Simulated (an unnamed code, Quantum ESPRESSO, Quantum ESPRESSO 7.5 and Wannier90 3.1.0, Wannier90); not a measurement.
# Ballistic channels from Wannier functions: straight Ga chain, spacing 2.75 Å

Aim: a Wannier model and the conductance steps that follow from it, for this wire: straight Ga chain, spacing 2.75 Å.

Method: plane-wave DFT, LDA, GBRV ultrasoft pseudopotentials (cross-check by the unnamed code with PAW datasets), in Quantum ESPRESSO 7.5 and Wannier90 3.1.0.

### Step 1. Starting point

The cell holds 1 atom: 1 Ga. Cell: a = 8.000 Å, b = 8.000 Å, c = 2.754 Å, α = 90.0°, β = 90.0°, γ = 90.0°. Vacuum lies along a and b. The structure's axis is c.

Coordinates:

```cif
data_structure
_symmetry_space_group_name_H-M 'P 1'
_symmetry_Int_Tables_number 1
_cell_length_a 8.0000
_cell_length_b 8.0000
_cell_length_c 2.7540
_cell_angle_alpha 90.000
_cell_angle_beta 90.000
_cell_angle_gamma 90.000
_cell_volume 176.26
loop_
_atom_site_label
_atom_site_type_symbol
_atom_site_fract_x
_atom_site_fract_y
_atom_site_fract_z
_atom_site_occupancy
Ga1 Ga 0.00000 0.00000 0.00000 1
```

### Step 2. Ground state

Contents of scf.in:

```
&control
  prefix = 'scf'
  outdir = './out'
  pseudo_dir = './pseudo'
  calculation = 'scf'
  tprnfor = .true.
/
&system
  ibrav = 0
  nat = 1
  ntyp = 1
  ecutwfc = 34
  ecutrho = 170
  occupations = 'smearing'
  smearing = 'mv'
  degauss = 0.005
/
&electrons
  conv_thr = 1e-07
  mixing_beta = 0.4
  electron_maxstep = 120
  mixing_mode = 'local-TF'
/
ATOMIC_SPECIES
  Ga  69.7230  ga_lda_v1.4.uspp.F.UPF
CELL_PARAMETERS angstrom
  8.00000000000000 0.00000000000000 0.00000000000000
  0.00000000000000 8.00000000000000 0.00000000000000
  0.00000000000000 0.00000000000000 2.75400000000000
ATOMIC_POSITIONS crystal
  Ga  0.000000000000 0.000000000000 0.000000000000
K_POINTS automatic
  1 1 28 0 0 0
```

Launch:

```console
$ OMP_NUM_THREADS=1 mpirun -n 2 pw.x -nk 2 -in scf.in > scf.out
```

The log of the run:

```text
Program PWSCF v.7.5 starts
[citation notice left out]

     Parallel version (MPI & OpenMP), running on       2 processor cores
     Number of MPI processes:                 2
     Threads/MPI process:                     1

     MPI processes distributed on     1 nodes
[...]
Current dimensions of program PWSCF are:
     Max number of different atomic species (ntypx) = 10
     Max number of k-points (npk) =  40000
     Max angular momentum in pseudopotentials (lmaxx) =  4
     Message from routine setup:
     using ibrav=0 with symmetry is DISCOURAGED, use correct ibrav instead

     K-points division:     npool     =       2
     Subspace diagonalization in iterative solution of the eigenvalue problem:
     a serial algorithm will be used

     G-vector sticks info
     --------------------
     sticks:   dense  smooth     PW     G-vecs:    dense   smooth      PW
     Sum        3093    2469    749                44521    31847    5375

     Using Slab Decomposition

     bravais-lattice index     =            0
     lattice parameter (alat)  =      15.1178  a.u.
     unit-cell volume          =    1189.4344 (a.u.)^3
     number of atoms/cell      =            1
     number of atomic types    =            1
     number of electrons       =        19.00
     number of Kohn-Sham states=           14
     kinetic-energy cutoff     =      34.0000  Ry
     charge density cutoff     =     170.0000  Ry
     scf convergence threshold =      1.0E-07
     mixing beta               =       0.4000
     number of iterations used =            8  local-TF  mixing
     Exchange-correlation=  SLA  PZ   NOGX NOGC
                           (   1   1   0   0   0   0   0)

     celldm(1)=  15.117809  celldm(2)=   0.000000  celldm(3)=   0.000000
     celldm(4)=   0.000000  celldm(5)=   0.000000  celldm(6)=   0.000000

     crystal axes: (cart. coord. in units of alat)
               a(1) = (   1.000000   0.000000   0.000000 )
               a(2) = (   0.000000   1.000000   0.000000 )
               a(3) = (   0.000000   0.000000   0.344250 )

     reciprocal axes: (cart. coord. in units 2 pi/alat)
               b(1) = (  1.000000  0.000000  0.000000 )
               b(2) = (  0.000000  1.000000  0.000000 )
               b(3) = (  0.000000  0.000000  2.904866 )

     PseudoPot. # 1 for Ga read from file:
     ./pseudo/ga_lda_v1.4.uspp.F.UPF
     Pseudo is Ultrasoft + core correction, Zval = 19.0
     Generated by new atomic code, or converted to UPF format
     Using radial grid of  871 points,  6 beta functions with:
                l(1) =   0
                l(2) =   0
                l(3) =   1
                l(4) =   1
                l(5) =   2
                l(6) =   2
     Q(r) pseudized with  8 coefficients,  rinner =    1.250   1.250   1.250
                                                       1.250   1.250

     atomic species   valence    mass     pseudopotential
     Ga               19.00    69.72300     Ga( 1.00)

     16 Sym. Ops., with inversion, found

   Cartesian axes

     site n.     atom                  positions (alat units)
         1        Ga     tau(   1) = (   0.0000000   0.0000000   0.0000000  )

     number of k points=    15  Marzari-Vanderbilt smearing, width (Ry)=  0.0050
                       cart. coord. in units 2pi/alat
        k(    1) = (   0.0000000   0.0000000   0.0000000), wk =   0.0714286
        k(    2) = (   0.0000000   0.0000000   0.1037452), wk =   0.1428571
        k(    3) = (   0.0000000   0.0000000   0.2074904), wk =   0.1428571
        k(    4) = (   0.0000000   0.0000000   0.3112356), wk =   0.1428571
        k(    5) = (   0.0000000   0.0000000   0.4149808), wk =   0.1428571
        k(    6) = (   0.0000000   0.0000000   0.5187260), wk =   0.1428571
        k(    7) = (   0.0000000   0.0000000   0.6224712), wk =   0.1428571
        k(    8) = (   0.0000000   0.0000000   0.7262164), wk =   0.1428571
        k(    9) = (   0.0000000   0.0000000   0.8299616), wk =   0.1428571
        k(   10) = (   0.0000000   0.0000000   0.9337068), wk =   0.1428571
[...]
k(   15) = (   0.0000000   0.0000000  -1.4524328), wk =   0.0714286

     Dense  grid:    44521 G-vectors     FFT dimensions: (  64,  64,  24)

     Smooth grid:    31847 G-vectors     FFT dimensions: (  60,  60,  20)

     Estimated max dynamical RAM per process >      98.82 MB

     Estimated total dynamical RAM >     186.77 MB

     Initial potential from superposition of free atoms

     starting charge      18.0000, renormalised to      19.0000

     negative rho (up, down):  8.192E-04 0.000E+00
     Starting wfcs are   12 randomized atomic wfcs +    2 random wfcs

     total cpu time spent up to now is        1.8 secs

     per-process dynamical memory:    33.7 Mb

     Self-consistent Calculation

     iteration #  1     ecut=    34.00 Ry     beta= 0.40
     Davidson diagonalization with overlap
     ethr =  1.00E-02,  avg # of iterations =  7.1

     negative rho (up, down):  1.187E-02 0.000E+00

     total cpu time spent up to now is        3.1 secs

     total energy              =    -410.57371872 Ry
     estimated scf accuracy    <      26.69232019 Ry

     iteration #  2     ecut=    34.00 Ry     beta= 0.40
[...]
negative rho (up, down):  6.556E-03 0.000E+00

[...]
total energy              =    -414.86463794 Ry
     estimated scf accuracy    <       0.11804558 Ry

     iteration #  3     ecut=    34.00 Ry     beta= 0.40
[...]
negative rho (up, down):  4.790E-02 0.000E+00

[...]
total energy              =    -414.83359687 Ry
     estimated scf accuracy    <       0.06861232 Ry

     iteration #  4     ecut=    34.00 Ry     beta= 0.40
[...]
negative rho (up, down):  4.508E-02 0.000E+00

[...]
total energy              =    -414.83847240 Ry
     estimated scf accuracy    <       0.00647271 Ry

     iteration #  5     ecut=    34.00 Ry     beta= 0.40
[...]
c_bands:  1 eigenvalues not converged
[...]
negative rho (up, down):  3.805E-02 0.000E+00

[...]
total energy              =    -414.83741408 Ry
     estimated scf accuracy    <       0.00460536 Ry

     iteration #  6     ecut=    34.00 Ry     beta= 0.40
[...]
negative rho (up, down):  6.027E-03 0.000E+00

[...]
total energy              =    -414.83414675 Ry
     estimated scf accuracy    <       0.00305697 Ry

     iteration #  7     ecut=    34.00 Ry     beta= 0.40
[...]
c_bands:  1 eigenvalues not converged
[...]
negative rho (up, down):  2.445E-03 0.000E+00

[...]
total energy              =    -414.83487514 Ry
     estimated scf accuracy    <       0.00020902 Ry

     iteration #  8     ecut=    34.00 Ry     beta= 0.40
[...]
negative rho (up, down):  1.346E-04 0.000E+00

[...]
total energy              =    -414.83479711 Ry
     estimated scf accuracy    <       0.00016319 Ry

     iteration #  9     ecut=    34.00 Ry     beta= 0.40
[...]
negative rho (up, down):  4.687E-05 0.000E+00

[...]
total energy              =    -414.83477818 Ry
     estimated scf accuracy    <       0.00006343 Ry

     iteration # 10     ecut=    34.00 Ry     beta= 0.40
[...]
negative rho (up, down):  5.418E-05 0.000E+00

[...]
total energy              =    -414.83479018 Ry
     estimated scf accuracy    <       0.00000123 Ry

     iteration # 11     ecut=    34.00 Ry     beta= 0.40
[...]
negative rho (up, down):  5.053E-05 0.000E+00

[...]
total energy              =    -414.83479117 Ry
     estimated scf accuracy    <       0.00000055 Ry

     iteration # 12     ecut=    34.00 Ry     beta= 0.40
[...]
negative rho (up, down):  3.979E-05 0.000E+00

[...]
total energy              =    -414.83479121 Ry
     estimated scf accuracy    <       0.00000011 Ry

     iteration # 13     ecut=    34.00 Ry     beta= 0.40
[...]
negative rho (up, down):  3.821E-05 0.000E+00

[...]
End of self-consistent calculation

          k = 0.0000 0.0000 0.0000 (  3949 PWs)   bands (ev):

   -96.5990 -96.5990 -96.5137 -17.5264 -17.3922 -17.3922 -17.2452 -17.2452
    -9.1545  -2.2862  -2.2862   0.5803   1.9466   3.5325

          k = 0.0000 0.0000 0.1037 (  3961 PWs)   bands (ev):

   -96.5990 -96.5990 -96.5138 -17.5215 -17.3919 -17.3919 -17.2473 -17.2473
    -9.1304  -2.2603  -2.2603   0.6053   1.9717   3.2400

          k = 0.0000 0.0000 0.2075 (  3969 PWs)   bands (ev):

   -96.5990 -96.5990 -96.5140 -17.5071 -17.3912 -17.3912 -17.2534 -17.2534
    -9.0580  -2.1826  -2.1826   0.6803   2.0471   3.3148

          k = 0.0000 0.0000 0.3112 (  3969 PWs)   bands (ev):

   -96.5990 -96.5990 -96.5144 -17.4839 -17.3899 -17.3899 -17.2631 -17.2631
    -8.9370  -2.0537  -2.0537   0.8053   2.1728   3.4395

          k = 0.0000 0.0000 0.4150 (  3961 PWs)   bands (ev):

   -96.5990 -96.5990 -96.5149 -17.4532 -17.3883 -17.3883 -17.2761 -17.2761
    -8.7668  -1.8744  -1.8744   0.9802   2.3487   3.6140

          k = 0.0000 0.0000 0.5187 (  3942 PWs)   bands (ev):

   -96.5989 -96.5989 -96.5155 -17.4165 -17.3863 -17.3863 -17.2915 -17.2915
    -8.5469  -1.6457  -1.6457   1.2051   2.5749   3.8385

[...]
the Fermi energy is    -2.1608 ev

!    total energy              =    -414.83479119 Ry
     estimated scf accuracy    <       0.00000004 Ry
     smearing contrib. (-TS)   =       0.00013601 Ry
     internal energy E=F+TS    =    -414.83492721 Ry

     The total energy is F=E-TS. E is the sum of the following terms:
     one-electron contribution =    -631.06244615 Ry
     hartree contribution      =     313.66200569 Ry
     xc contribution           =     -47.48050563 Ry
     ewald contribution        =     -49.95398112 Ry

     convergence has been achieved in  13 iterations

     negative rho (up, down):  3.821E-05 0.000E+00

     Forces acting on atoms (cartesian axes, Ry/au):

     atom    1 type  1   force =     0.00000000    0.00000000    0.00000000

     Total force =     0.000000     Total SCF correction =     0.000000

[...]
=------------------------------------------------------------------------------=
   JOB DONE.
=------------------------------------------------------------------------------=
```

It took 13 s on 2 MPI ranks of Intel Xeon Platinum 8488C (Sapphire Rapids), shared host; peak memory 0.28 GiB.

Numbers from this step:

| Quantity | Value |
| --- | --- |
| free energy | -5644.1149 eV |
| Fermi energy | -2.161 eV |

The program's own clock; routines nest. Time by routine:

| routine | wall time (s) | calls |
| --- | --- | --- |
| PWSCF | 11.99 | 1 |
| electrons | 10.06 | 1 |
| c_bands | 4.79 | 13 |
| cegterg | 4.15 | 104 |
| h_psi | 3.53 | 542 |
| vloc_psi | 3.23 | 542 |
| fftw | 3.15 | 9502 |
| mix_rho | 2.11 | 13 |
| sum_band | 1.92 | 13 |
| init_run | 1.66 | 1 |
| newd | 1.25 | 14 |
| ffts | 1.02 | 1503 |
| hinit0 | 0.55 | 1 |
| wfcinit | 0.49 | 1 |

The run needed 13 iterations to bring the estimated error under 1e-07 Ry.

### Step 3. Full uniform mesh without symmetry

Wannier90 needs the states on a whole uniform mesh, listed point by point, without symmetry.

Contents of nscf.in:

```
&control
  prefix = 'nscf'
  outdir = './out'
  pseudo_dir = './pseudo'
  calculation = 'nscf'
/
&system
  ibrav = 0
  nat = 1
  ntyp = 1
  ecutwfc = 34
  ecutrho = 170
  occupations = 'smearing'
  smearing = 'mv'
  degauss = 0.005
  nosym = .true.
  noinv = .true.
  nbnd = 19
/
&electrons
  conv_thr = 1e-09
  mixing_beta = 0.4
  electron_maxstep = 120
  mixing_mode = 'local-TF'
  diago_full_acc = .true.
/
ATOMIC_SPECIES
  Ga  69.7230  ga_lda_v1.4.uspp.F.UPF
CELL_PARAMETERS angstrom
  8.00000000000000 0.00000000000000 0.00000000000000
  0.00000000000000 8.00000000000000 0.00000000000000
  0.00000000000000 0.00000000000000 2.75400000000000
ATOMIC_POSITIONS crystal
  Ga  0.000000000000 0.000000000000 0.000000000000
K_POINTS crystal
14
  0.0000000000 0.0000000000 0.0000000000 0.0714285714
  0.0000000000 0.0000000000 0.0714285714 0.0714285714
  0.0000000000 0.0000000000 0.1428571429 0.0714285714
  0.0000000000 0.0000000000 0.2142857143 0.0714285714
  0.0000000000 0.0000000000 0.2857142857 0.0714285714
  0.0000000000 0.0000000000 0.3571428571 0.0714285714
  0.0000000000 0.0000000000 0.4285714286 0.0714285714
  0.0000000000 0.0000000000 0.5000000000 0.0714285714
  0.0000000000 0.0000000000 0.5714285714 0.0714285714
  0.0000000000 0.0000000000 0.6428571429 0.0714285714
  0.0000000000 0.0000000000 0.7142857143 0.0714285714
  0.0000000000 0.0000000000 0.7857142857 0.0714285714
  0.0000000000 0.0000000000 0.8571428571 0.0714285714
  0.0000000000 0.0000000000 0.9285714286 0.0714285714
```

Launch:

```console
$ cp -r out/scf.save out/nscf.save
$ cp out/scf.xml out/nscf.xml
$ OMP_NUM_THREADS=1 mpirun -n 2 pw.x -nk 1 -in nscf.in > nscf.out
```

The log of the run:

```text
[banner, memory and clock lines left out]
Program PWSCF v.7.5 starts
[citation notice left out]

[...]
bravais-lattice index     =            0
     lattice parameter (alat)  =      15.1178  a.u.
     unit-cell volume          =    1189.4344 (a.u.)^3
     number of atoms/cell      =            1
     number of atomic types    =            1
     number of electrons       =        19.00
     number of Kohn-Sham states=           19
     kinetic-energy cutoff     =      34.0000  Ry
     charge density cutoff     =     170.0000  Ry
     Exchange-correlation=  SLA  PZ   NOGX NOGC
                           (   1   1   0   0   0   0   0)

[...]
PseudoPot. # 1 for Ga read from file:
     ./pseudo/ga_lda_v1.4.uspp.F.UPF
     Pseudo is Ultrasoft + core correction, Zval = 19.0
     Generated by new atomic code, or converted to UPF format
     Using radial grid of  871 points,  6 beta functions with:
                l(1) =   0
                l(2) =   0
                l(3) =   1
                l(4) =   1
                l(5) =   2
                l(6) =   2
     Q(r) pseudized with  8 coefficients,  rinner =    1.250   1.250   1.250
                                                       1.250   1.250

     atomic species   valence    mass     pseudopotential
     Ga               19.00    69.72300     Ga( 1.00)

     No symmetry found

[...]
number of k points=    14  Marzari-Vanderbilt smearing, width (Ry)=  0.0050
[...]
Dense  grid:    44521 G-vectors     FFT dimensions: (  64,  64,  24)

     Smooth grid:    31847 G-vectors     FFT dimensions: (  60,  60,  20)

     The potential is recalculated from file :
     ./out/nscf.save/charge-density

     negative rho (up, down):  3.821E-05 0.000E+00
     Starting wfcs are   12 randomized atomic wfcs +    7 random wfcs

     Band Structure Calculation
     Davidson diagonalization with overlap

     ethr =  5.26E-12,  avg # of iterations = 51.4

     End of band structure calculation

          k = 0.0000 0.0000 0.0000 (  3949 PWs)   bands (ev):

   -96.6042 -96.6042 -96.5183 -17.5305 -17.3968 -17.3968 -17.2495 -17.2495
    -9.1554  -2.2868  -2.2868   0.5798   1.9470   3.2145   3.5315   3.5315
     4.0081   6.3061   6.3061

          k = 0.0000 0.0000 0.2075 (  3969 PWs)   bands (ev):

   -96.6042 -96.6042 -96.5186 -17.5112 -17.3958 -17.3958 -17.2576 -17.2576
    -9.0589  -2.1832  -2.1832   0.6798   2.0475   3.3142   3.6321   3.6321
     4.1069   6.4043   6.4043

[...]
the Fermi energy is    -2.1773 ev
     (compare with:    -2.1608 eV, computed in scf)

[...]
```

Wall time 8.8 s (2 MPI ranks); peak memory 0.12 GiB.

Numbers from this step:

| Item | Value |
| --- | --- |
| Fermi energy | -2.177 eV |

The program's own clock; routines nest. Time by routine:

| routine | wall time (s) | calls |
| --- | --- | --- |
| PWSCF | 7.77 | 1 |
| electrons | 6.78 | 1 |
| c_bands | 6.78 | 1 |
| cegterg | 6.52 | 43 |
| h_psi | 4.84 | 776 |
| vloc_psi | 4.53 | 776 |
| fftw | 4.07 | 15250 |
| init_run | 0.84 | 1 |
| potinit | 0.37 | 1 |
| hinit0 | 0.36 | 1 |
| ffts | 0.36 | 1 |
| interpolate | 0.36 | 1 |
| cdiaghg | 0.3 | 733 |
| fft | 0.28 | 6 |

(Part 1 of 5 ends here.)

[Logs are printed without paths, hosts, clocks, repeated set-up lines and the standing remarks that a program may print on its own settings, such as how far it seeks lower states.]

[Hosts, paths, dates, database ids (printed as entryN), source tags and the programs' standing remarks are cut or masked in the printed files.]

[Maps of the electrostatic potential energy from the unnamed code leave out the sawtooth potential of an applied field or a dipole correction, so their vacuum need not be flat; planar profiles and work functions include it.]
